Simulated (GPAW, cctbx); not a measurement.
# Mg3ZnO4: what bonding does to one electron reflection, worked out

Mg3ZnO4, Pm-3m (no. 221), a = 4.2745 Å, b = 4.2745 Å, c = 4.2745 Å, α = 90.00°, β = 90.00°, γ = 90.00°.

```csv
atom,mult.,x,y,z
Zn1,1,0,0,0
Mg1,3,0,1/2,1/2
O1,3,1/2,0,0
O2,1,1/2,1/2,1/2
```

The cell is our own: ordered rocksalt alloy in the eight-atom cube, 1 of 4 Mg sites given to Zn.

A DFT run (GPAW, PBE, 600 eV, 5×5×5 k-points, Fermi–Dirac width 0.02 eV) gives the static X-ray structure factor of 111 as 26.618 e for the conventional cell; superposed free atoms give 28.007 e. **Problem.** Find the Fourier component V of the crystal potential and the two-beam extinction distance at 200 kV in both cases.

## Step 1: Geometry

The cell volume is Ω = 78.10 Å³ and d(111) = 2.4679 Å, so g = 1/d = 0.4052 Å⁻¹.

## Step 2: The nuclei

Electrons feel nuclei as well as electrons, so the nuclear charges are summed with the same phases.

Phase sums Σ exp(2πi h·x), turned so that the total is real and positive: Zn +1.000, Mg +3.000, O -4.000. Then F_Z = 30 × (+1.000) + 12 × (+3.000) + 8 × (-4.000) = 34.00 e. The electron term has the same sign for this reflection.

## Step 3: Mott–Bethe

Poisson's equation, term by term, gives V = (e/4πε₀)(F_Z − F)/(πΩg²), with e/4πε₀ = 14.3996 V Å.

The prefactor is 14.3996 × 2.4679²/(π × 78.10) = 0.35744 V per electron. Free atoms: (34.00 − 28.007) × 0.35744 = 2.142 V. Crystal: (34.00 − 26.618) × 0.35744 = 2.639 V. F changes by -4.96 % and V by +23.2 %: the same 1.39 e is measured against F_Z − F = 6.0 e in place of F = 28.0 e.

## Step 4: Extinction distance

In the two-beam case ξ = 1/(λU) with U = 2γm₀eV/h², that is ξ = 150.41 V Å²/(γλV).

At 200 kV, λ = 0.02508 Å and γ = 1.3914. Free atoms: ξ = 2012 Å. Crystal: ξ = 1634 Å. The thickness fringes go as sin²(πt/ξ), so the two patterns slip by a quarter of a period when t|1/ξ₁ − 1/ξ₀| = 1/4, at t ≈ 217 nm. Thermal motion, absorption and many-beam coupling, left out here, change a real pattern.

## Step 5: Answer

V(111) is 2.64 V against 2.14 V, and ξ is 1634 against 2012 Å. Limits: static atoms, two beams.

Run times and hardware (Mg3ZnO4), on shared hosts:

| program | run | level | atoms | k-mesh | cutoff | hardware | wall time |
| --- | --- | --- | --- | --- | --- | --- | --- |
| GPAW | relaxation | PBE | 8 | 5×5×5 | 900 eV | 4 MPI ranks of Arm Neoverse V2 | 19 s |
| GPAW | SCF and density | PBE | 8 | 5×5×5 | 600 eV | 4 MPI ranks of Arm Neoverse V2 | 14 s |
| cctbx | structure factors | – | – | – | – | 1 thread of Arm Neoverse V2 | 0.27 s |

Each time is that of one step. Some steps read the files of earlier runs, which need not all be listed here.

[Outputs are excerpts: Python notices, other lines and further rows are left out; steps that failed or that the build refused (PBEsol, TPSS) are not shown.]

[Logs are printed without paths, hosts, clocks, repeated set-up lines and the standing remarks that a program may print on its own settings, such as how far it seeks lower states.]
